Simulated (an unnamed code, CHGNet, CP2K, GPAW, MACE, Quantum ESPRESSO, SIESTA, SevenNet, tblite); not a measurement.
# Random packing of Ge16S84 (at. %) (83 atoms) in CP2K

Wanted: CP2K inputs and outputs for random packing of Ge16S84 (at. %) (83 atoms), checked against a plane-wave reference.

Calculated with CP2K 2026.2; the method is named at each step.

### Step 1. Set-up

The cell holds 83 atoms: 13 Ge and 70 S. Its edges and angles: a = 12.944 Å, b = 12.944 Å, c = 12.944 Å, α = 90.0°, β = 90.0°, γ = 90.0°. 83 atoms (13 Ge, 70 S) packed at random in a cube at 2.44 g/cm³ and pushed apart as soft spheres; a start for melting by ab initio MD, not an equilibrated structure. Then every atom was moved at random, 0.03 Å r.m.s. a Cartesian component.

The yardstick, on the same geometry:

- method: Kohn-Sham DFT, PBE, PAW, plane waves (unnamed code); cutoff 420 eV, Γ point, fermi-dirac smearing of 0.05 eV; PAW set soft_2
- r.m.s. force component: 0.8084 eV/Å
- longest force: 3.012 eV/Å
- pressure: -6.789 GPa
- SCF cycles: 10
- time: 28 s on 4 threads of Intel Xeon Platinum 8259CL at 2.50GHz (Skylake/Cascade Lake), shared host
- CPU time: 1.7 min

### Step 2. PBE, DZVP-MOLOPT-SR, 350/50 Ry, diagonalisation

Method: Kohn-Sham DFT, PBE, GTH-PBE pseudopotentials, Gaussian and plane waves, DZVP-MOLOPT-SR-GTH, diagonalisation.

input.inp reads:

```
&GLOBAL
  PROJECT cell
  RUN_TYPE ENERGY_FORCE
  PRINT_LEVEL LOW
&END GLOBAL
&FORCE_EVAL
  METHOD QS
  STRESS_TENSOR ANALYTICAL
  &DFT
    BASIS_SET_FILE_NAME BASIS_MOLOPT
    POTENTIAL_FILE_NAME GTH_POTENTIALS
    &MGRID
      CUTOFF 350
      REL_CUTOFF 50
    &END MGRID
    &QS
      EPS_DEFAULT 1.0E-12
    &END QS
    &SCF
      SCF_GUESS ATOMIC
      EPS_SCF 5.0E-06
      MAX_SCF 200
      ADDED_MOS 14
      &DIAGONALIZATION
        ALGORITHM STANDARD
      &END DIAGONALIZATION
      &SMEAR ON
        METHOD FERMI_DIRAC
        ELECTRONIC_TEMPERATURE [K] 580
      &END SMEAR
      &MIXING
        METHOD BROYDEN_MIXING
        ALPHA 0.3
        NBROYDEN 12
      &END MIXING
      &PRINT
        &RESTART OFF
        &END RESTART
      &END PRINT
    &END SCF
    &XC
      &XC_FUNCTIONAL PBE
      &END XC_FUNCTIONAL
    &END XC
    &PRINT
      &MULLIKEN ON
      &END MULLIKEN
      &HIRSHFELD ON
        SHAPE_FUNCTION DENSITY
      &END HIRSHFELD
      &MO ON
        EIGENVALUES T
        OCCUPATION_NUMBERS T
        MO_INDEX_RANGE 225 248
        &EACH
          QS_SCF 0
        &END EACH
        ADD_LAST NUMERIC
      &END MO
    &END PRINT
  &END DFT
  &SUBSYS
    &CELL
      A 12.94450 0.00000 0.00000
      B 0.00000 12.94450 0.00000
      C 0.00000 0.00000 12.94450
    &END CELL
    &COORD
      SCALED
      Ge 0.28153 0.08734 0.96950
      Ge 0.15948 0.74855 0.82765
      Ge 0.55773 0.11187 0.30523
      Ge 0.57144 0.59363 0.57912
      Ge 0.21429 0.35200 0.15525
      Ge 0.92901 0.23526 0.29890
      Ge 0.32140 0.35235 0.44852
      Ge 0.83156 0.78455 0.64114
      Ge 0.00406 0.04258 0.95174
      Ge 0.43807 0.68624 0.74377
      Ge 0.46410 0.15297 0.12334
      Ge 0.10970 0.55508 0.55487
      Ge 0.19544 0.92116 0.19982
      S 0.82037 0.96806 0.36842
      S 0.14896 0.04962 0.32829
      S 0.97709 0.67377 0.48019
      S 0.35574 0.19699 0.73893
      S 0.13761 0.22506 0.76247
      S 0.98438 0.58862 0.20609
      S 0.97347 0.03787 0.70080
      S 0.59221 0.50102 0.32685
      S 0.61061 0.41444 0.82957
      S 0.95137 0.84532 0.86866
      S 0.90235 0.44307 0.89438
      S 0.16293 0.03625 0.76198
      S 0.40182 0.72520 0.31526
      S 0.53256 0.56067 0.06827
      S 0.66559 0.74843 0.73504
      S 0.01181 0.44052 0.07895
      S 0.09841 0.84820 0.98969
      S 0.79444 0.51624 0.31571
      S 0.53949 0.85655 0.17055
      S 0.07687 0.15024 0.17956
      S 0.75008 0.93170 0.05582
      S 0.89370 0.14453 0.57490
      S 0.54090 0.97633 0.68686
      S 0.22756 0.69530 0.08837
      S 0.33093 0.72217 0.91042
      S 0.71723 0.63804 0.45270
      S 0.45784 0.06883 0.84705
      S 0.62297 0.32582 0.53426
      S 0.36698 0.47157 0.74559
      S 0.20619 0.39069 0.95635
      S 0.31221 0.51772 0.35093
      S 0.35034 0.52583 0.17129
      S 0.30575 0.57632 0.54550
      S 0.46690 0.32706 0.64979
      S 0.71428 0.24407 0.30553
      S 0.60217 0.87392 0.87796
      S 0.20089 0.66910 0.40843
      S 0.30391 0.81424 0.68444
      S 0.89722 0.76206 0.19148
      S 0.64345 0.62177 0.90268
      S 0.41227 0.01066 0.40651
      S 0.81516 0.60457 0.73232
      S 0.19878 0.59981 0.72448
[... 23 atom lines left out ...]
      S 0.00709 0.90347 0.35470
      S 0.11429 0.24421 0.37329
      S 0.75270 0.41112 0.99123
      S 0.69240 0.80159 0.25211
    &END COORD
    &KIND Ge
      BASIS_SET DZVP-MOLOPT-SR-GTH-q4
      POTENTIAL GTH-PBE-q4
    &END KIND
    &KIND S
      BASIS_SET DZVP-MOLOPT-SR-GTH-q6
      POTENTIAL GTH-PBE-q6
    &END KIND
  &END SUBSYS
  &PRINT
    &FORCES ON
    &END FORCES
    &STRESS_TENSOR ON
    &END STRESS_TENSOR
  &END PRINT
&END FORCE_EVAL
```

Launch:

```
$ OMP_NUM_THREADS=2 cp2k.psmp -i input.inp > output.txt
```

Numbers of over 12 decimals in the logs are rounded to 6 here.

Output:

```text
CP2K| version string:                                       CP2K version 2026.2
 CP2K| Input file name                                                 input.inp
 GLOBAL| Basis set file name                                        BASIS_MOLOPT
 GLOBAL| Potential file name                                      GTH_POTENTIALS
 GLOBAL| Run type                                                   ENERGY_FORCE
 GLOBAL| Total number of message passing processes                             1
 GLOBAL| Number of threads for this process                                    2
 TOTAL NUMBERS AND MAXIMUM NUMBERS
  Total number of            - Atomic kinds:                                   2
                             - Atoms:                                         83
                             - Shell sets:                                    83
                             - Shells:                                       415
                             - Primitive Cartesian functions:                332
                             - Cartesian basis functions:                   1162
                             - Spherical basis functions:                   1079
  Maximum angular momentum of- Orbital basis functions:                        2
                             - Local part of the GTH pseudopotential:          0
                             - Non-local part of the GTH pseudopotential:      4
 SCF PARAMETERS         Density guess:                                    ATOMIC
                        max_scf:                                             200
                        eps_scf:                                        5.00E-06
                        added MOs                                        14    0
                        Mixing method:                            BROYDEN_MIXING
                                                charge density mixing in g-space
                        Smear method:                                FERMI_DIRAC
                        Electronic temperature [K]:                        580.0
                        Electronic temperature [a.u.]:                  1.84E-03
                        Accuracy threshold:                             1.00E-10
 Extrapolation method: initial_guess
 Number of electrons:                                                        472
 Number of occupied orbitals:                                                236
 Number of molecular orbitals:                                               250
 Number of orbital functions:                                               1079
 Number of independent orbital functions:                                   1079
 SCF WAVEFUNCTION OPTIMIZATION
  Step     Update method      Convergence         Total energy    Change
 *** the last MO => Add more MOs for proper smearing.                   ***
     1 NoMix/Diag. 0.30E+00     0.53929852      -762.4860709776 -7.62E+02
 *** the last MO => Add more MOs for proper smearing.                   ***
     2 Broy./Diag. 0.30E+00     0.84406675      -763.3904729843 -9.04E-01
 *** the last MO => Add more MOs for proper smearing.                   ***
     3 Broy./Diag. 0.30E+00     0.86357624      -764.6772096068 -1.29E+00
[...]
4 Broy./Diag. 0.30E+00     0.38786929      -765.5111485573 -8.34E-01
[...]
*** the last MO => Add more MOs for proper smearing.                   ***
    28 Broy./Diag. 0.30E+00     0.00000629      -762.9974230395  1.27E-05
 *** the last MO => Add more MOs for proper smearing.                   ***
    29 Broy./Diag. 0.30E+00     0.00000291      -762.9974134800  9.56E-06
  *** SCF run converged in    29 steps ***
  Electronic density on regular grids:       -472.0000000000        0.0000000000
  Core density on regular grids:              471.9999999993       -0.0000000007
  Total charge density on r-space grids:       -0.0000000007
  Total charge density g-space grids:          -0.0000000007
  Overlap energy of the core charge distribution:               7.0619e-10
  Self energy of the core charge distribution:              -1801.227485
  Core Hamiltonian energy:                                    394.282467
  Hartree energy:                                             810.870487
  Exchange-correlation energy:                               -166.898060
  Electronic entropic energy:                                  -0.024822
  Fermi energy:                                                 0.086335
  Total energy:                                              -762.997413
  Total energy (extrapolated to T->0):                       -762.985003
 MO| EIGENVALUES AND OCCUPATION NUMBERS
 MO|
 MO|  Index      Eigenvalue [a.u.]        Eigenvalue [eV]             Occupation
 MO|    225               0.075686               2.059514               1.993949
 MO|    226               0.077579               2.111037               1.983128
 MO|    227               0.078643               2.139992               1.970084
[...]
MO|    247               0.095728               2.604878               0.011953
 MO|    248               0.097476               2.652453               0.004631
 MO| Sum:                                                             472.000000
 MO| E(Fermi):            0.086335 a.u.          2.349283 eV
 !-----------------------------------------------------------------------------!
                     Mulliken Population Analysis
 #  Atom  Element  Kind  Atomic population                           Net charge
       1     Ge       1          3.670358                              0.329642
       2     Ge       1          3.784769                              0.215231
       3     Ge       1          3.706392                              0.293608
[...]
82     S        2          5.926054                              0.073946
      83     S        2          5.943379                              0.056621
 # Total charge                            472.000000                  0.000000
 !-----------------------------------------------------------------------------!
 !-----------------------------------------------------------------------------!
                           Hirshfeld Charges
  #Atom  Element  Kind  Ref Charge     Population                    Net charge
      1       Ge     1       4.000          3.752                         0.248
      2       Ge     1       4.000          3.858                         0.142
      3       Ge     1       4.000          3.822                         0.178
[...]
82       S      2       6.000          5.955                         0.045
     83       S      2       6.000          5.963                         0.037
  Total Charge                                                            0.000
 !-----------------------------------------------------------------------------!
 ENERGY| Total FORCE_EVAL ( QS ) energy [hartree]           -762.997407
 FORCES| Atomic forces [hartree/bohr]
 FORCES|   Atom     x               y               z               |f|
 FORCES|      1  2.24158476E-02  5.16853342E-03 -1.54639729E-02   2.77185573E-02
 FORCES|      2 -4.09806598E-03 -1.95470033E-03  7.10632086E-03   8.43295882E-03
 FORCES|      3 -4.29568730E-03 -3.89263897E-03  1.22388992E-02   1.35423861E-02
[...]
FORCES|     82  1.21624513E-02 -1.14866493E-02 -1.96367708E-02   2.57967266E-02
 FORCES|     83 -4.25533740E-02  1.53174996E-02 -3.57968013E-02   5.76786478E-02
 FORCES| Sum     4.90167745E-06 -1.03662109E-06 -2.11775655E-06
 FORCES| Total atomic force                                       5.43929388E-06
 STRESS| Analytical stress tensor [bar]
 STRESS|                        x                   y                   z
 STRESS|      x       -7.53423956498E+04   4.74970230289E+03  -3.16529337771E+03
 STRESS|      y        4.74970230289E+03  -5.49321745728E+04   6.08712498267E+03
 STRESS|      z       -3.16529337771E+03   6.08712498267E+03  -6.29071714774E+04
 STRESS| 1/3 Trace                                            -6.43939139000E+04
```

Banners, paths, timers and routine set-up lines are dropped from the logs unmarked, and long logs keep their key lines alone; longer cuts are marked.

Against the reference:

```yaml
r_m_s_force_component: 0.7846 eV/Å
r_m_s_difference_of_force_components: 55.35 meV/Å
longest_difference_of_force_vectors: 190.1 meV/Å
force_difference_over_r_m_s_force: 6.847 %
slope_of_forces_against_the_reference_s: 0.9687
correlation_of_force_components: 0.998
pressure: -6.439 GPa
pressure_difference: 0.3499 GPa
```

Length of the force difference by element (eV/Å):

```tsv
element	atoms	mean	most
Ge	13	0.085	0.13
S	70	0.090	0.19
```

Local excerpt of 11 atoms (numbers count through the whole input) about Ge9, picked at random; x, y, z are measured from there.

```tsv
atom	x	y	z	distance (Å)	Hirshfeld charge (e)	Fx	Fy	Fz (eV/Å)
Ge9	0.00	0.00	0.00	0.00	0.18	-1.02	-0.26	-0.48
S60	-0.26	2.36	-1.13	2.63	0.00	0.83	-0.58	-0.87
S30	1.22	-2.52	0.49	2.84	-0.08	-0.52	0.10	-0.32
S23	-0.68	-2.55	-1.08	2.85	-0.11	1.30	0.71	0.86
S67	-2.98	0.08	-0.92	3.12	-0.09	0.66	-0.64	1.58
S25	2.06	-0.08	-2.46	3.20	-0.01	-0.30	0.78	0.19
S20	-0.40	-0.06	-3.25	3.27	-0.04	-0.32	0.49	-1.20
S33	0.94	1.39	2.95	3.40	-0.16	-0.97	0.09	-0.20
S58	-1.70	-0.23	3.10	3.55	-0.02	-0.62	-0.49	1.43
S75	-2.05	2.57	1.55	3.64	-0.05	-1.07	0.48	-0.12
Ge1	3.59	0.58	0.23	3.65	0.25	1.15	0.27	-0.80
```

Forces lie 6.8 % from the reference's.

### Step 3. Another try, on a changed input

Changes to input.inp since step 2:

```diff
@@ -9,4 +9,4 @@
   &DFT
-    BASIS_SET_FILE_NAME BASIS_MOLOPT
-    POTENTIAL_FILE_NAME GTH_POTENTIALS
+    BASIS_SET_FILE_NAME BASIS_MOLOPT_UZH
+    POTENTIAL_FILE_NAME POTENTIAL_UZH
     &MGRID
@@ -20,4 +20,4 @@
       SCF_GUESS ATOMIC
-      EPS_SCF 5.0E-06
-      MAX_SCF 200
+      EPS_SCF 1.0E-06
+      MAX_SCF 80
       ADDED_MOS 14
@@ -31,5 +31,4 @@
       &MIXING
-        METHOD BROYDEN_MIXING
-        ALPHA 0.3
-        NBROYDEN 12
+        METHOD DIRECT_P_MIXING
+        ALPHA 0.8
       &END MIXING
@@ -72,3 +71,3 @@
     &KIND Ge
-      BASIS_SET DZVP-MOLOPT-SR-GTH-q4
+      BASIS_SET DZVP-MOLOPT-PBE-GTH-q4
       POTENTIAL GTH-PBE-q4
@@ -76,3 +75,3 @@
     &KIND S
-      BASIS_SET DZVP-MOLOPT-SR-GTH-q6
+      BASIS_SET DZVP-MOLOPT-PBE-GTH-q6
       POTENTIAL GTH-PBE-q6
```

Output:

```text
CP2K| version string:                                       CP2K version 2026.2
 CP2K| Input file name                                                 input.inp
 GLOBAL| Basis set file name                                    BASIS_MOLOPT_UZH
 GLOBAL| Potential file name                                       POTENTIAL_UZH
 GLOBAL| Run type                                                   ENERGY_FORCE
 GLOBAL| Total number of message passing processes                             1
 GLOBAL| Number of threads for this process                                    2
[... lines left out ...]
                        Smear method:                                FERMI_DIRAC
[... lines left out ...]
 Number of electrons:                                                        472
[... lines left out ...]
  Step     Update method    Convergence         Total energy    Change
[... lines left out ...]
  Core density on regular grids:              471.9999999993       -0.0000000007
  Total charge density on r-space grids:       -0.0000000007
  Total charge density g-space grids:          -0.0000000007
  Overlap energy of the core charge distribution:               7.2739e-10
  Self energy of the core charge distribution:              -1800.675086
  Core Hamiltonian energy:                                    677.217293
  Hartree energy:                                            2179.645646
  Exchange-correlation energy:                               -213.065256
  Electronic entropic energy:                                  -0.00518549
  Fermi energy:                                                -3.999098
  Total energy:                                               843.119732
  Total energy (extrapolated to T->0):                        843.122325
 *   ___                                                                       *
 *  /   \                                                                      *
 * [ABORT]                                                                     *
 *  \___/     SCF run NOT converged. To continue the calculation regardless,   *
 *    |             please set the keyword IGNORE_CONVERGENCE_FAILURE.         *
 *  O/|                                                                        *
 * /| |                                                                        *
```

The run stopped without converging, so its numbers are no property of the system. The fault in the input: mixing far too strong (mixer DIRECT_P_MIXING and mixing weight 0.8).

Mean charges by element (e), by run and scheme:

```tsv
run	scheme	Ge	S
reference	Löwdin	+0.34	-0.01
CP2K PBE, DZVP-MOLOPT-SR, 350/50 Ry, diagonalisation	Mulliken	+0.31	-0.06
CP2K PBE, DZVP-MOLOPT-SR, 350/50 Ry, diagonalisation	Hirshfeld	+0.19	-0.04
```

The reference's Löwdin charges lack the electrons that the projection spills, 0.041 e an atom on average.

### Step 4. Outcome

* force difference from the reference: CP2K PBE, DZVP-MOLOPT-SR, 350/50 Ry, diagonalisation, 6.8 %

**Reading.** The PBE run in local orbitals differs by 6.8 % (CP2K PBE, DZVP-MOLOPT-SR, 350/50 Ry, diagonalisation); basis, grid and potentials can all enter. Charges hang on scheme and program or settings: among these rows the mean for Ge runs from +0.19 to +0.34 e. The potentials hold different valence shells: 602 electrons in the reference, 472 in CP2K with DZVP-MOLOPT-SR; this bears on differences. The reference's pressure of -6.8 GPa belongs to a cell and atoms that aren't relaxed at this level. The electronic-structure runs sample only Γ, in a cell whose shortest periodic width is 13 Å, which is coarse for a cell with partly filled levels.

[Also dropped from logs without a mark: logging warnings of Python, and SIESTA's first energy breakdown and zero terms.]

[Logs are printed without paths, hosts, clocks, repeated set-up lines and the standing remarks that a program may print on its own settings, such as how far it seeks lower states.]

[Hosts, paths, dates, database ids (printed as entryN), source tags and the programs' standing remarks are cut or masked in the printed files.]

[This study's Quantum ESPRESSO runs used version 7.5.]
